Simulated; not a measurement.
# LiBeF3 (model cell, started as cubic perovskite with Be in the octahedra): following an unstable mode

Aim: this structure of LiBeF3 (model cell, started as cubic perovskite with Be in the octahedra) is to be tested for unstable modes, and one is followed downhill.

Main program and level: unnamed code; DFT PBE, scalar-relativistic, plane waves, PAW; PAW set soft_1.

The structure was built from a prototype and need not be the compound's stable phase.

### Step 1. The starting structure

It takes space group Pm-3m (No. 221, cubic). Conventional cell: a = 3.497 Å, b = 3.497 Å, c = 3.497 Å, α = 90.00°, β = 90.00°, γ = 90.00°. Nearest to Li lie 12 F at 2.47 Å. Be has 6 F at 1.75 Å nearest. Nearest to F lie 2 Be at 1.75 Å. Farther neighbours and most contacts between anions are not listed.

### Step 2. Phonons on a q mesh

The cell comes from relaxations at this level that are not shown. Stability and thermal properties need the whole zone. Linear response on a 4×4×4 q mesh gives force constants as far as a supercell of that size would, and the tensors from the zone-centre run are typed in so that the long-range dipole term is interpolated apart.

File input.yaml:

```yaml
crystal:
  lattice:
    - [3.497342264, 0.0, 0.0]
    - [0.0, 3.497342264, 0.0]
    - [0.0, 0.0, 3.497342264]
  atoms:
    - { symbol: Li, position: [0.0, 0.0, 0.0] }
    - { symbol: Be, position: [0.5, 0.5, 0.5] }
    - { symbol: F, position: [0.5, 0.5, 0.0] }
    - { symbol: F, position: [0.5, 0.0, 0.5] }
    - { symbol: F, position: [0.0, 0.5, 0.5] }
kpoints:
  mp_grid: { grid: [8, 8, 8] }
hamiltonian:
  xc: pbe
  pseudopotentials: { kind: paw, paw: { folder: soft_1 } }
scf:
  occupations: { method: fixed }
output:
  eigenvalues: true
phonons:
  method: dfpt
  qmesh: [4, 4, 4]
  temperatures: { t_max: 1000, t_step: 50 }
  qpath:
    path:
      - [[0.0, 0.0, 0.0], [0.0, 0.5, 0.0], [0.5, 0.5, 0.0], [0.0, 0.0, 0.0], [0.5, 0.5, 0.5], [0.0, 0.5, 0.0]]
      - [[0.5, 0.5, 0.5], [0.5, 0.5, 0.0]]
    npoints: 10
  non_analytic_term:
    high_frequency_dielectric_tensor: [[2.1716, 0.0, 0.0], [0.0, 2.1716, 0.0], [0.0, 0.0, 2.1716]]
    born_effective_charges:
      - { species: Li, tensor: [[1.1859, 0.0, 0.0], [0.0, 1.1859, 0.0], [0.0, 0.0, 1.1859]] }
      - { species: Be, tensor: [[2.1891, 0.0, 0.0], [0.0, 2.1891, 0.0], [0.0, 0.0, 2.1891]] }
      - { species: F, tensor: [[-0.8756, 0.0, 0.0], [0.0, -0.8756, 0.0], [0.0, 0.0, -1.6238]] }
      - { species: F, tensor: [[-0.8756, 0.0, 0.0], [0.0, -1.6238, 0.0], [0.0, 0.0, -0.8756]] }
      - { species: F, tensor: [[-1.6238, 0.0, 0.0], [0.0, -0.8756, 0.0], [0.0, 0.0, -0.8756]] }
    source: "zone-centre run at this cell"
```

Command:

```console
$ dft run input.yaml --threads 4 --pin off --max-ram 16384MiB --backend cpu --events-out ev --progress --plain --runs-dir out
```

Numbers of over 12 decimals in the logs are rounded to 6 here.

The program printed:

```text
Engine: dft, aarch64-unknown-linux-gnu
Pseudopotentials: kind: paw
Pseudopotential: Li, paw, valence charge 3, recommended cutoff 420 eV (normal), soft_1/Li.paw
Pseudopotential: Be, paw, valence charge 2, recommended cutoff 420 eV (normal), soft_1/Be.paw
Pseudopotential: F, paw, valence charge 7, recommended cutoff 420 eV (normal), soft_1/F.paw
Functional definition: PBE
  parameter kappa = 0.804
  parameter beta = 0.066725
  exchange = pbe_x(kappa = kappa, mu = beta*pi^2/3)
  correlation = pbe_c(beta = beta)
Crystal: 5 atoms, lattice volume = 42.777 Å³
Basis set: ecut = 420 eV, 847 PW (Γ), exchange–correlation on 48×48×48 points (8 copies of the dense FFT grid, shifted against one another)
Bands: 18, of which v1, the nominal top of the filled ones, is band 13 counted from 1 (12 counted from 0)
Symmetry: 48 space group operations
k-points: 35 of 512
Non-local potential: Li, projectors of the file, l = 0: 3, l = 1: 2, l = 2: 1
Non-local potential: Be, projectors of the file, l = 0: 2, l = 1: 2, l = 2: 1
Non-local potential: F, projectors of the file, l = 0: 2, l = 1: 2, l = 2: 1
PAW form: soft (Blöchl's): semilocal exchange-correlation on the pseudo side does not see the compensation charge
PAW one-centre angular grid: Li, 110 points (default); XC on 96 Gauss nodes
PAW one-centre angular grid: Be, 110 points (default); XC on 64 Gauss nodes
PAW one-centre angular grid: F, 110 points (default); XC on 64 Gauss nodes
Initial density: superposition of atomic densities (chi_scale 0.1, normalization cell, long waves kept (reshape's long-wave potential 0.02 eV rms))
Initial wavefunctions: pseudopotential atomic-orbital guess
Functional: x = pbe(κ = 0.804, μ = 0.219515), c = pbe(β = 0.066725)
SCF iter   1: F=—  HF=-2728.295178 eV  |F-HF|=—  |Δ(HF+E_count)|=         —  Δρ=6.35e-2  dr2=9.96e-1  ethr=3.10e-3  ⟨swp⟩=4.6  Hψ=2993  notcnv=0  defer=77
preconditioner: auto → none  [insulator: Δε(μ)=7.558 eV  Ē_g=19.550 eV  n_scr=6 (ndim 8)  ℏωp=27.8 eV  f_vac=0.000  ε∞_Penn≈3.0]
SCF iter   2: F=—  HF=-2728.385360 eV  |F-HF|=—  |Δ(HF+E_count)|=   9.02e-2  Δρ=2.75e-2  dr2=1.27e-1  ethr=3.10e-3  ⟨swp⟩=2.1  Hψ=1348  notcnv=0  defer=66
SCF iter   3: F=—  HF=-2728.402523 eV  |F-HF|=—  |Δ(HF+E_count)|=   1.72e-2  Δρ=1.19e-2  dr2=2.95e-2  ethr=4.88e-4  ⟨swp⟩=2.0  Hψ=990  notcnv=0  defer=97
SCF iter   4: F=—  HF=-2728.417143 eV  |F-HF|=—  |Δ(HF+E_count)|=   1.46e-2  Δρ=7.61e-4  dr2=1.72e-4  ethr=1.14e-4  ⟨swp⟩=2.1  Hψ=1120  notcnv=0  defer=100
SCF iter   5: F=—  HF=-2728.417276 eV  |F-HF|=—  |Δ(HF+E_count)|=   1.33e-4  Δρ=1.02e-4  dr2=1.62e-6  ethr=6.61e-7  ⟨swp⟩=2.0  Hψ=1124  notcnv=0  defer=102
SCF iter   6: F=—  HF=-2728.417276 eV  |F-HF|=—  |Δ(HF+E_count)|=   4.15e-7  Δρ=2.08e-5  dr2=7.80e-8  ethr=6.22e-9  ⟨swp⟩=2.0  Hψ=957  notcnv=0  defer=44
SCF iter   7: F=—  HF=-2728.417276 eV  |F-HF|=—  |Δ(HF+E_count)|=   1.06e-7  Δρ=9.89e-7  dr2=1.44e-10  ethr=3.00e-10  ⟨swp⟩=2.0  Hψ=982  notcnv=0  defer=44
SCF iter   8: F=-2728.417276 eV  HF=-2728.417276 eV  |F-HF|=2.27e-12  |Δ(HF+E_count)|=  3.40e-10  Δρ=8.11e-8  dr2=1.63e-12  ethr=1.00e-12  ⟨swp⟩=10.1  Hψ=3305  notcnv=0
SCF 1 converged in 8 iterations: F = -2728.417276 eV  dr2 = 1.63e-12
  greatest PAW one-centre occupation: 1.000 electrons in one spin orbital (limit 2), on the Li atom at site 0 (counted from 0), in its partial waves of l = 0
NSCF: frozen V_eff on 35 k-points
NSCF: frozen V_eff on 125 k-points
DFPT response loops at q = (0, 0, 0) (fractional): preconditioner auto → none (the input reference at scf.mixing.eps_inf says where Resta's filter doesn't serve); β = 0.50; Broyden in place of MSR1
NSCF: frozen V_eff on 400 k-points
DFPT response loops at q = (0, 0, 0.25) (fractional): mixed as the last ones told, above
NSCF: frozen V_eff on 250 k-points
DFPT response loops at q = (0, 0, -0.5) (fractional): mixed as the last ones told, above
NSCF: frozen V_eff on 640 k-points
DFPT response loops at q = (0, 0.25, 0.25) (fractional): mixed as the last ones told, above
NSCF: frozen V_eff on 400 k-points
DFPT response loops at q = (0, 0.25, -0.5) (fractional): mixed as the last ones told, above
NSCF: frozen V_eff on 250 k-points
DFPT response loops at q = (0, -0.5, -0.5) (fractional): mixed as the last ones told, above
NSCF: frozen V_eff on 1024 k-points
DFPT response loops at q = (0.25, 0.25, 0.25) (fractional): mixed as the last ones told, above
NSCF: frozen V_eff on 640 k-points
DFPT response loops at q = (0.25, 0.25, -0.5) (fractional): mixed as the last ones told, above
NSCF: frozen V_eff on 400 k-points
DFPT response loops at q = (0.25, -0.5, -0.5) (fractional): mixed as the last ones told, above
NSCF: frozen V_eff on 250 k-points
DFPT response loops at q = (-0.5, -0.5, -0.5) (fractional): mixed as the last ones told, above
SCF converged after 8 iterations
Free energy (F): -2728.417276 eV
Harris-Foulkes:  -2728.417276 eV  (|F-HF|=2.27e-12)
Internal energy: -2728.417276 eV  (E = F + TS)
E sigma→0 (E₀):  -2728.417276 eV
Fermi energy:    2.250274 eV
--- Per-component energies (eV) ---
  E_band       = -193.803019
  E_kinetic    = 632.534021
  E_local      = -1840.390449  (includes V_loc(G=0)·N_el)
  E_nonlocal   = 245.256169
  E_hartree    = 668.614754
  E_xc         = -261.358129
  E_vxc        = -329.931205  (∫ρ·V_xc dr)
  E_paw        = -698.444183  (= ΣΔE_a)
  E_vpaw       = -238.503319  (= ΣTr[D̂ρ^β])
  E_aug_tail   = 0.002297  (compensation charges beyond the density's cutoff)
  E_ewald      = -1474.631755
  E_smearing   = -0.000000  (= −TS)
  E_closure    = 0.000000  (closes the sum)
  Σ components = -2728.417276   (vs F -2728.417276, Δ=0.00e0)
--- Band table (eV; the first three rows and the last of 35) ---
  k-point 0: bands = [... 9 lower, 1.2150, 1.4818, 1.4818, 1.4818, 9.7792, 14.7542, 17.5192, 17.5192, ... 1 higher]
  k-point 1: bands = [... 9 lower, 1.1627, 1.2787, 1.4439, 1.4439, 10.0364, 14.9012, 16.2873, 17.3646, ... 1 higher]
  k-point 2: bands = [... 9 lower, 0.9395, 1.0384, 1.4140, 1.4140, 10.7004, 14.9507, 15.3800, 17.0120, ... 1 higher]
  k-point 34: bands = [... 9 lower, 1.0244, 2.2503, 2.2503, 2.2503, 13.8442, 14.5158, 14.5158, 14.5158, ... 1 higher]
--- Phonons (Γ-DFPT): 4 representative perturbations + reference (Σ response iterations 14) ---
  ASR residual: 3.750e-3 → 0.000e0 eV/Å²; symmetrization residual: 1.150e-6 eV/Å²
  ASR residual per site (eV/Å²): 3.71e-4 3.75e-3 1.72e-3 1.72e-3 1.72e-3
  Γ frequencies (cm⁻¹): -208.46 -208.46 -208.46 0.00 0.00 0.00 207.71 207.71 207.71 212.48 212.48 212.48 485.87 485.87 485.87
--- Phonons (arbitrary-q DFPT): 10 irreducible q on the 4×4×4 mesh ---
  q = [0.0000, 0.0000, 0.0000] (star 1, of the zone-centre solve; hermiticity 2.34e-7, symmetrization 4.45e-13): -208.46 -208.46 -208.46 -0.00 -0.00 0.00 207.71 207.71 207.71 212.48 212.48 212.48 485.87 485.87 485.87
  q = [0.0000, 0.0000, 0.2500] (star 6, 9 solved perturbations in 1560 linear systems a pass and spin channel, the states on 200 of 512 k-point pairs; hermiticity 1.29e-7, symmetrization 4.24e-14): -191.84 -191.84 104.12 104.12 152.61 196.67 196.67 204.72 219.89 232.63 232.63 471.05 471.05 496.04 686.85
  q = [0.0000, 0.0000, -0.5000] (star 3, 9 solved perturbations in 975 linear systems a pass and spin channel, the states on 125 of 512 k-point pairs; hermiticity 1.34e-7, symmetrization 9.38e-10): -168.69 -168.69 119.06 119.06 188.25 188.25 226.82 242.60 244.01 267.75 267.75 451.29 451.29 523.08 657.29
  q = [0.0000, 0.2500, 0.2500] (star 12, 9 solved perturbations in 2460 linear systems a pass and spin channel, the states on 320 of 512 k-point pairs; hermiticity 1.27e-7, symmetrization 2.26e-14): -189.71 -178.06 -13.44 26.22 166.32 180.36 194.16 197.29 235.00 314.54 317.40 455.40 507.79 509.66 685.33
  q = [0.0000, 0.2500, -0.5000] (star 12, 15 solved perturbations on 200 of 512 k-point pairs; hermiticity 1.64e-7, symmetrization 1.05e-8): -165.23 -160.50 -102.64 -46.58 172.37 178.48 202.31 236.74 261.59 285.09 364.46 433.97 505.53 592.14 651.96
  q = [0.0000, -0.5000, -0.5000] (star 3, 9 solved perturbations in 975 linear systems a pass and spin channel, the states on 125 of 512 k-point pairs; hermiticity 1.58e-7, symmetrization 2.51e-9): -170.44 -159.41 -159.41 -151.17 191.91 211.45 237.52 237.52 254.86 254.86 404.09 408.83 556.73 647.09 647.09
  q = [0.2500, 0.2500, 0.2500] (star 8, 4 solved perturbations in 1376 linear systems a pass and spin channel, the states on 512 of 512 k-point pairs; hermiticity 6.35e-8, symmetrization 1.36e-13): -172.46 -172.46 -122.87 -37.47 -37.47 96.11 290.66 290.66 298.01 321.88 321.88 487.25 487.25 528.69 677.15
  q = [0.2500, 0.2500, -0.5000] (star 12, 9 solved perturbations in 2460 linear systems a pass and spin channel, the states on 320 of 512 k-point pairs; hermiticity 1.38e-7, symmetrization 5.84e-9): -157.10 -147.88 -140.57 -70.49 -17.41 15.11 241.21 283.74 313.93 357.14 370.63 453.64 521.62 611.50 632.94
  q = [0.2500, -0.5000, -0.5000] (star 6, 9 solved perturbations in 1560 linear systems a pass and spin channel, the states on 200 of 512 k-point pairs; hermiticity 1.49e-7, symmetrization 6.77e-9): -171.00 -143.23 -143.23 -137.35 -54.37 -54.37 208.59 258.85 362.15 362.15 408.37 454.89 600.13 613.40 613.40
  q = [-0.5000, -0.5000, -0.5000] (star 1, 4 solved perturbations in 350 linear systems a pass and spin channel, the states on 125 of 512 k-point pairs; hermiticity 1.63e-7, symmetrization 8.18e-8): -171.56 -171.56 -171.56 -123.33 -123.33 -123.33 205.67 205.67 412.98 412.98 412.98 573.33 573.33 573.33 617.77
  sum rule: each row above includes the acoustic sum rule's correction from the zone centre's row sums; it moved no ω² by more than (10.64 cm⁻¹)²
  mesh force constants: q→R imaginary residual 1.28e-18; ASR residual 3.750e-3 → 0.000e0 eV/Å²; symmetrization residual 7.994e-15 eV/Å²
  interpolated dispersion: 63 rows × 15 modes
  density of states and harmonic sums: on the 20×20×20 q-mesh, interpolated from the force constants of a 4×4×4 supercell (with the dipole–dipole term of supplied tensors)
  largest difference from the sums on the solved wave vectors: F 5.17e-2 eV, S 9.14e-5 and C_V 3.94e-5 eV/K
  zero-point energy: 0.240604 eV/cell   skipped modes (ω ≤ 0): 1043, of them read as no rigid motion or as one in doubt: 1040 (3.635e0 modes/cell left out, lowest -208.46 cm⁻¹)   left out of the sums: 2.42e-1 of the cell's modes: C_V's classical limit lies that fraction below 3 k_B per atom; for a crystal, a wire or a layer, F and S can be off by more, and a phonons.interpolated_qmesh denser along its periods is the remedy for the sampling
```

Elapsed: 3.8 min, on 4 threads of Arm Neoverse V1, shared host; peak memory 1.1 GiB.

In the SCF lines HF is the Harris–Foulkes energy and dr2 the Hartree energy of the density residual, in eV; the loop may stop once dr2 is under the threshold and the program's other checks hold. Hψ counts applications of the Hamiltonian.

Numbers from this step:

* gap on the k-mesh: 7.529 eV
* volume per atom: 8.555 Å³
* sum-rule residual before enforcement: 0.003750 eV/Å²
* lowest frequency on the path: -208.5 cm⁻¹
* point group: m-3m
* highest frequency on the path or at a solved wavevector: 705.3 cm⁻¹
* highest optical mode at the zone centre (no LO-TO term): 485.9 cm⁻¹
* lowest optical zone-centre mode: -208.5 cm⁻¹
* lowest mode on the q mesh (acoustic modes at Γ apart): -208.5 cm⁻¹

Frequencies (cm⁻¹) solved at each irreducible wavevector; negative means imaginary. Frequencies by wavevector, by row:

```tsv
q in reciprocal lattice units	star	mode 1	mode 2	mode 3	mode 4	mode 13	mode 14	mode 15
0 0 0	1	-208.5	-208.5	-208.5	0	485.9	485.9	485.9
0 0 0.25	6	-191.8	-191.8	104.1	104.1	471.1	496	686.9
0 0 -0.5	3	-168.7	-168.7	119.1	119.1	451.3	523.1	657.3
0 0.25 0.25	12	-189.7	-178.1	-13.4	26.2	507.8	509.7	685.3
0 0.25 -0.5	12	-165.2	-160.5	-102.6	-46.6	505.5	592.1	652
0 -0.5 -0.5	3	-170.4	-159.4	-159.4	-151.2	556.7	647.1	647.1
0.25 0.25 0.25	8	-172.5	-172.5	-122.9	-37.5	487.2	528.7	677.1
0.25 0.25 -0.5	12	-157.1	-147.9	-140.6	-70.5	521.6	611.5	632.9
0.25 -0.5 -0.5	6	-171	-143.2	-143.2	-137.3	600.1	613.4	613.4
-0.5 -0.5 -0.5	1	-171.6	-171.6	-171.6	-123.3	573.3	573.3	617.8
```

Interpolated from a 4×4×4 q mesh, with the LO-TO term (at Γ the limit along the path; where Γ stands inside the path, tables give the limit on arrival). Phonon branches along the path, in cm⁻¹:

```tsv
point	branch 1	branch 2	branch 3	branch 4	branch 12	branch 13	branch 14	branch 15
Γ	-208	-208	0	0	486	486	486	705
halfway	-192	-192	104	104	471	471	496	687
X	-169	-169	119	119	451	451	523	657
halfway	-165	-160	-103	-47	434	506	592	652
M	-170	-159	-159	-151	409	557	647	647
halfway	-190	-178	-13	26	455	508	510	685
Γ	-208	-208	0	0	486	486	486	705
halfway	-172	-172	-123	-38	487	487	529	677
R	-172	-172	-172	-123	573	573	573	618
halfway	-157	-148	-141	-70	454	522	612	633
X	-169	-169	119	119	451	451	523	657
jump to R	-172	-172	-172	-123	573	573	573	618
halfway	-171	-143	-143	-137	455	600	613	613
M	-170	-159	-159	-151	409	557	647	647
```

Symmetry leaves 10 wavevectors to solve. The lowest mode among them, the acoustic zeros apart, lies at Γ and is imaginary, 208.5i cm⁻¹, so the energy falls along it.

### Step 3. The mode frozen in, largest atomic shift 0 Å

The mode followed lies at Γ with frequency 208.5i cm⁻¹ and is 3-fold degenerate, the softest among the wavevectors solved. At small amplitude the distorted cell has space group no. 160 by a symmetry search on the positions. The undistorted cell that holds it gives the zero of energy on the same k mesh.

input.yaml, the sections that differ from step 2:

```yaml
scf:
  occupations: { method: gaussian, width: 0.02 }
output:
  forces: true
  stress: true
  eigenvalues: true
# crystal, kpoints, hamiltonian: as in step 2
# phonons: removed
```

The program printed:

```text
[...]
Crystal: 5 atoms, lattice volume = 42.777 Å³
Basis set: ecut = 420 eV, 847 PW (Γ), exchange–correlation on 48×48×48 points (8 copies of the dense FFT grid, shifted against one another)
Bands: 18, of which v1, the nominal top of the filled ones, is band 13 counted from 1 (12 counted from 0)
Symmetry: 48 space group operations
[...]
k-points: 35 of 512
[...]
P = ⅓ Tr σ = 0.0023 GPa (0.023 kbar)
--- Band table (eV; the first three rows and the last of 35) ---
  k-point 0: bands = [... 9 lower, 1.2150, 1.4817, 1.4817, 1.4817, 9.7791, 14.7541, 17.5191, 17.5191]
  k-point 1: bands = [... 9 lower, 1.1626, 1.2787, 1.4439, 1.4439, 10.0363, 14.9012, 16.2872, 17.3646]
  k-point 2: bands = [... 9 lower, 0.9394, 1.0383, 1.4139, 1.4139, 10.7004, 14.9506, 15.3800, 17.0119]
  k-point 34: bands = [... 9 lower, 1.0244, 2.2502, 2.2502, 2.2502, 13.8441, 14.5158, 14.5158, 14.5158]
[key lines of the parts left out:]
SCF converged after 7 iterations
Free energy (F): -2728.417276 eV
Fermi energy:    6.014697 eV
```

It took 0.62 s on 4 threads; peak memory 0.3 GiB; 2 s of CPU time.

Numbers from this step:

```yaml
pressure: 0.002266 GPa
energy_from_the_undistorted_cell: 0 meV/atom
```

At this level the gap is 7.53 eV on the k-mesh of the self-consistent run, which can miss the band edges.

### Step 4. The mode frozen in, largest atomic shift 0.6 Å

The atoms are moved along the unstable eigenvector, the largest shift by 0.6 Å, with the cell fixed.

input.yaml, the sections that differ from step 3:

```yaml
crystal:
  lattice:
    - [3.497342264, 0.0, 0.0]
    - [0.0, 3.497342264, 0.0]
    - [0.0, 0.0, 3.497342264]
  atoms:
    - { symbol: Li, position: [-0.0990495454, 0.0990495454, 0.0990495454] }
    - { symbol: Be, position: [0.4717881328, 0.5282118672, 0.5282118672] }
    - { symbol: F, position: [0.5172439476, 0.4827560524, -0.0150770261] }
    - { symbol: F, position: [0.5172439476, -0.0150770261, 0.4827560524] }
    - { symbol: F, position: [0.0150770261, 0.4827560524, 0.4827560524] }
# kpoints, hamiltonian, scf, output: as in step 3
```

The program printed:

```text
[...]
Crystal: 5 atoms, lattice volume = 42.777 Å³
Basis set: ecut = 420 eV, 847 PW (Γ), exchange–correlation on 48×48×48 points (8 copies of the dense FFT grid, shifted against one another)
Bands: 18, of which v1, the nominal top of the filled ones, is band 13 counted from 1 (12 counted from 0)
Symmetry: 6 space group operations
[...]
k-points: 65 of 512 (time reversal used)
[...]
P = ⅓ Tr σ = 5.5987 GPa (55.987 kbar)
--- Band table (eV; the first three rows and the last of 65) ---
  k-point 0: bands = [... 9 lower, 1.0458, 1.2655, 1.2655, 1.3751, 9.5902, 13.5505, 16.7920, 16.7920]
  k-point 1: bands = [... 9 lower, 0.9908, 1.0963, 1.2059, 1.3249, 9.8395, 13.6673, 16.3939, 16.9224]
  k-point 2: bands = [... 9 lower, 0.6558, 0.7937, 1.1329, 1.2730, 10.4948, 13.9249, 15.5879, 17.1447]
  k-point 64: bands = [... 9 lower, 0.6797, 1.9219, 1.9219, 2.0702, 12.5774, 14.3272, 14.8643, 14.8643]
[key lines of the parts left out:]
SCF converged after 7 iterations
Free energy (F): -2728.545488 eV
Fermi energy:    5.830217 eV
```

Wall time 1.4 s (4 threads); peak memory 0.35 GiB.

This step gave:

- pressure: 5.599 GPa
- gap on the k-mesh: 7.520 eV
- energy from the undistorted cell: -25.64 meV/atom

The energy, extrapolated to zero smearing, is -25.64 meV/atom against the undistorted cell.

The run ends at a pressure of 5.60 GPa, with forces up to 0.17 eV/Å.

### Step 5. Energy along the mode, all amplitudes (two of the runs are shown above)

An imaginary frequency means negative curvature, so the energy should fall and then rise again as anharmonic terms take over.

This step gave:

| Property | Result |
| --- | --- |
| depth at the lowest point sampled | 25.64 meV/atom |
| largest atomic shift at that point | 0.6 Å |

Energy from the parent against largest atomic shift:

```tsv
largest atomic shift (Å)	energy from the parent (meV/atom)
0.000	0
0.040	-0.236
0.080	-0.939
0.140	-2.82
0.220	-6.68
0.320	-13.0
0.450	-21.3
0.600	-25.6
```

Displacement at unit largest shift by atom:

```tsv
atom	x (Å)	y (Å)	z (Å)	size
Li1	-0.577	0.577	0.577	0.999
Be2	-0.164	0.164	0.164	0.284
F3	0.101	-0.101	-0.088	0.168
F4	0.101	-0.088	-0.101	0.168
F5	0.088	-0.101	-0.101	0.168
```

The lowest of the steps tried is the last one, at 0.6 Å, 25.6 meV/atom below the parent; the bottom of the well need not coincide with a step.

[end of part 1 of 3]

[Logs are printed without paths, hosts, clocks, repeated set-up lines and the standing remarks that a program may print on its own settings, such as how far it seeks lower states.]

[Hosts, paths, dates, database ids (printed as entryN), source tags and the programs' standing remarks are cut or masked in the printed files.]
